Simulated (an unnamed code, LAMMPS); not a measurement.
# A ladder of settings on liquid dimethylformamide at 298 K (108 atoms), part 3 of 3

One fixed geometry of liquid dimethylformamide at 298 K (108 atoms) is solved on a ladder of settings. A setting counts as converged where the r.m.s. difference of forces stays under 1 % of the r.m.s. force.

unnamed code; Kohn-Sham DFT, PBE+D3(BJ), PAW (set soft_2), plane waves.

The cell: 27 C, 9 N, 9 O and 63 H. The network of contacts between molecules at the start is that of the classical potential that made the cell. The density was typed from a rule of thumb and may lie off the real one at this temperature. The Brillouin zone is sampled at Γ only, in a cell whose shortest periodic width is 10 Å.

So far. Step 13 (A changed input): The fault in the input: levels asked of a truncated density matrix (support_functions.accuracy = "low" and support_functions.density_matrix.truncated = {}). The fix is to ask for no levels or populations, or keep the full density matrix. Step 14 (Other settings): Forces differ from the reference by 0.023 meV/Å r.m.s., 0.0026 % of their size, well within a tolerance of 1 %.

**17. Structure statistics**

Bonds and neighbours are counted at the geometry of the runs.

Density 0.945 g/cm³, 10.71 Å³ an atom.

g(r), total and by pair (bins of 0.2 Å):

| r (Å) | total | H-H | H-C | H-N | H-O | C-C | C-N |
| --- | --- | --- | --- | --- | --- | --- | --- |
| 1.00 | 1.99 | 0.00 | 6.80 | 0.00 | 0.00 | 0.00 | 0.00 |
| 1.20 | 2.58 | 0.00 | 7.25 | 0.00 | 0.00 | 0.00 | 0.00 |
| 1.40 | 1.06 | 0.00 | 0.00 | 0.00 | 0.00 | 0.00 | 25.50 |
| 1.60 | 0.17 | 0.50 | 0.00 | 0.00 | 0.00 | 0.00 | 0.00 |
| 1.80 | 1.15 | 3.39 | 0.00 | 0.00 | 0.00 | 0.00 | 0.00 |
| 2.00 | 0.87 | 0.06 | 0.00 | 7.00 | 1.78 | 0.00 | 0.00 |
| 2.20 | 0.81 | 0.71 | 0.00 | 4.77 | 0.16 | 0.00 | 0.00 |
| 2.40 | 0.77 | 0.64 | 0.27 | 0.00 | 1.11 | 5.10 | 0.00 |
| 2.60 | 0.93 | 0.89 | 1.48 | 0.00 | 1.57 | 0.59 | 0.00 |
| 2.80 | 0.88 | 0.89 | 1.06 | 0.10 | 1.65 | 0.00 | 0.00 |
| 3.00 | 0.79 | 0.79 | 0.99 | 0.53 | 1.38 | 0.00 | 0.21 |
| 3.20 | 0.86 | 0.98 | 1.15 | 0.40 | 0.94 | 0.12 | 0.00 |
| 3.40 | 1.04 | 0.82 | 1.71 | 0.57 | 1.06 | 0.77 | 0.00 |
| 3.60 | 0.96 | 0.87 | 1.04 | 0.50 | 1.31 | 0.59 | 0.86 |
| 3.80 | 0.98 | 1.29 | 0.80 | 0.73 | 1.30 | 1.04 | 0.13 |
| 4.00 | 0.99 | 1.17 | 0.85 | 0.97 | 1.01 | 0.78 | 1.05 |
| 4.20 | 1.10 | 1.21 | 1.01 | 1.20 | 1.24 | 0.99 | 0.54 |
| 4.40 | 1.07 | 1.04 | 0.81 | 1.00 | 1.56 | 1.88 | 1.17 |
| 4.60 | 0.90 | 0.82 | 0.97 | 0.96 | 0.73 | 1.25 | 0.89 |
| 4.80 | 0.99 | 0.79 | 0.99 | 1.66 | 0.88 | 0.87 | 1.48 |
| 5.00 | 0.94 | 0.97 | 0.87 | 1.10 | 0.81 | 0.76 | 1.07 |

Bonds by pair of elements; cutoffs follow the first minimum of g(r), held within bounds set by covalent radii, and pairs that aren't listed don't count as bonded:

| pair A-B | cutoff (Å) | bonds | mean length (Å) | spread (Å) | shortest (Å) | B about A | A about B |
| --- | --- | --- | --- | --- | --- | --- | --- |
| H-C | 1.34 | 63 | 1.1 | 0.025 | 1.04 | 1 | 2.33 |
| C-N | 1.79 | 27 | 1.42 | 0.049 | 1.33 | 1 | 3 |
| C-O | 1.68 | 9 | 1.22 | 0.015 | 1.20 | 0.333 | 1 |

How many atoms have how many bonded neighbours:

| element | mean | 1 | 3 | 4 |
| --- | --- | --- | --- | --- |
| C | 3.67 | 0 | 9 | 18 |
| H | 1 | 63 | 0 | 0 |
| N | 3 | 0 | 9 | 0 |
| O | 1 | 9 | 0 | 0 |

Bond angles (no mean is given where the spread exceeds 20°):

| angle | count | mean (°) | spread (°) |
| --- | --- | --- | --- |
| H-C-N | 63 | 110 | 4.7 |
| H-C-H | 54 | 109 | 4.7 |
| C-N-C | 27 | 119 | 3.1 |
| N-C-O | 9 | 126 | 3.3 |
| H-C-O | 9 | 121 | 4 |

Bond length by coordination (bonds to H left out):

| element | coordination | atoms | mean bond length (Å) |
| --- | --- | --- | --- |
| C | 3 | 9 | 1.29 |
| C | 4 | 18 | 1.45 |

For some of the pairs, g(r) has its first main peak near 1.8 Å (H-H), 1.1 Å (H-C), 2.1 Å (H-N), 2.5 Å (C-C) and 1.4 Å (C-N). Counting bonds as in the table, 67 % of C atoms have 4, all H atoms have 1, all N atoms have 3 and all O atoms have 1 bonded neighbour. The H-C-N angle averages 110° with a spread of 5°.

A closer look about N98, which bears the longest force: 13 atoms, nearest first, numbered in the order of the input, with positions taken from that point.

| atom | x | y | z | distance (Å) | bonds | intrinsic-atomic-orbital charge (e) | Fx | Fy | Fz (eV/Å) |
| --- | --- | --- | --- | --- | --- | --- | --- | --- | --- |
| N98 | 0.00 | 0.00 | 0.00 | 0.00 | 3 | -0.11 | 2.12 | 2.48 | -2.50 |
| C100 | -0.36 | 0.92 | -0.94 | 1.36 | 3 | 0.22 | 0.83 | 1.14 | -0.70 |
| C97 | -0.90 | -0.37 | 0.98 | 1.38 | 4 | -0.40 | -1.04 | -2.51 | 1.93 |
| C99 | 1.33 | -0.55 | 0.00 | 1.44 | 4 | -0.43 | 0.94 | -2.18 | 0.40 |
| H103 | -1.29 | -1.36 | 0.65 | 1.98 | 1 | 0.17 | -0.56 | 0.35 | 0.77 |
| H104 | -0.28 | -0.61 | 1.88 | 2.00 | 1 | 0.18 | -0.61 | 0.20 | -0.12 |
| H108 | -1.43 | 1.16 | -0.92 | 2.06 | 1 | 0.14 | -0.37 | -0.07 | 0.21 |
| H107 | 1.35 | -1.63 | -0.36 | 2.15 | 1 | 0.17 | -0.37 | 0.74 | 0.04 |
| H102 | -1.71 | 0.33 | 1.28 | 2.16 | 1 | 0.20 | 0.58 | -0.24 | -0.57 |
| H106 | 1.83 | -0.67 | 0.98 | 2.18 | 1 | 0.18 | -0.69 | 0.48 | 0.17 |
| H105 | 2.10 | -0.07 | -0.59 | 2.19 | 1 | 0.21 | -0.43 | 0.77 | -0.52 |
| O101 | 0.37 | 1.54 | -1.75 | 2.36 | 1 | -0.52 | -0.19 | -1.38 | 1.06 |
| H21 | -0.76 | -1.80 | -2.09 | 2.86 | 1 | 0.19 | 0.29 | 0.60 | 0.33 |

The column of bonds counts only the pairs H-C within 1.34 Å, C-N within 1.79 Å, C-O within 1.68 Å; other neighbours, such as metal atoms beside each other in a compound, aren't counted, and periodic images can show an atom twice.

**18. Summary of results**

| Item | Value |
| --- | --- |
| free energy per atom | -151.3693 eV/atom |
| pressure | 1.043 GPa |
| r.m.s. force component | 0.8562 eV/Å |
| gap (highest filled to lowest empty level) | 3.938 eV |
| wall time of the 9 DFT runs | 4.1 min |

In words: Tightening the reference moves its forces by 0.57 % with a cutoff of 600 eV and 7.0e-4 % with the preset high at the same cutoff, within the tolerance. No finished run tests a denser k-mesh on its own, so convergence there is open. Of the other numerical variants, scf.mixing.algorithm = "anderson", scf.mixing.beta = 0.7 and scf.mixing.ndim = 16 (0.0026 %) and support functions medium (0.69 %) stay within 1 % of the reference; cutoff 250 eV (25 %) lies over 1 %. Among the changes of functional, dispersion, potentials or spin set against this reference, functional r2SCAN+D3(BJ) (500 eV) moves the forces most, by 173 meV/Å r.m.s. (20 %). At 108 atoms the run with support functions medium takes roughly 7.4 times the time of plane waves (whose run also made extra analyses, so the like-for-like ratio is larger), in 13 SCF cycles against 11. In energy the support functions at preset levels lie below plane waves at 420 eV. Their grid holds more waves than that cutoff, so part of the difference is likely the reference's own basis error.

In the run with charge +1 (smearing 0.025 eV, spin polarised): the cell holds a total moment of 0.969 μB. In the reference run: the highest filled and lowest empty levels differ by 3.94 eV (at Γ alone); a semilocal functional tends to put such gaps too low. In a disordered cell it changes from sample to sample and from frame to frame. Counting bonds as in the table, 67 % of C atoms have 4, all H atoms have 1, all N atoms have 3 and all O atoms have 1 bonded neighbour.

**Limits.** In the spin-polarised runs the search for a state of lower energy was switched off. The force components of 0.86 eV/Å r.m.s. come partly from thermal motion and partly from the difference between the classical potential and DFT, above all in bond lengths inside molecules. The pressure of a single frame lacks the kinetic term. Charged cells carry a uniform neutralising background, with no correction for images.

Wall times in the study that this comes from, which may hold more runs than are used here (H7C3NO, 108 atoms), on shared hosts:

| program | run | level | charge | k-mesh | cutoff | hardware | runs | wall time |
| --- | --- | --- | --- | --- | --- | --- | --- | --- |
| unnamed code | SCF and DOS | PBE+D3(BJ) | 0 | 1×1×1 | 420 eV | 4 threads of Intel Xeon Platinum 8259CL at 2.50GHz (Skylake/Cascade Lake) | 2 | 13 to 14 s each |
| unnamed code | SCF and DOS | PBE+D3(BJ), medium-accuracy support functions | 0 | 1×1×1 | 464 eV | 4 threads of Intel Xeon Platinum 8259CL at 2.50GHz (Skylake/Cascade Lake) | 1 | 1.7 min |
| unnamed code | SCF and DOS | PBE+D3(BJ), spin-polarised | +1 | 1×1×1 | 420 eV | 4 threads of Intel Xeon Platinum 8259CL at 2.50GHz (Skylake/Cascade Lake) | 1 | 36 s |
| unnamed code | SCF and DOS (altered settings) | PBE+D3(BJ) | 0 | 1×1×1 | 250 eV | 4 threads of Intel Xeon Platinum 8259CL at 2.50GHz (Skylake/Cascade Lake) | 1 | 5.7 s |
| unnamed code | SCF and DOS | r2SCAN+D3(BJ) | 0 | 1×1×1 | 500 eV | 4 threads of Intel Xeon Platinum 8259CL at 2.50GHz (Skylake/Cascade Lake) | 1 | 34 s |
| unnamed code | SCF and DOS | PBE+D3(BJ) | 0 | 1×1×1 | 600 eV | 4 threads of Intel Xeon Platinum 8259CL at 2.50GHz (Skylake/Cascade Lake) | 1 | 17 s |
| unnamed code | SCF and DOS | RPBE+D3(BJ) | 0 | 1×1×1 | 420 eV | 4 threads of Intel Xeon Platinum 8259CL at 2.50GHz (Skylake/Cascade Lake) | 1 | 11 s |
| unnamed code | SCF and DOS (altered settings) | PBE+D3(BJ) | 0 | 1×1×1 | 420 eV | 4 threads of Intel Xeon Platinum 8259CL at 2.50GHz (Skylake/Cascade Lake) | 1 | 8.5 s |

[Hosts, paths, dates, database ids (printed as entryN), source tags and the programs' standing remarks are cut or masked in the printed files.]
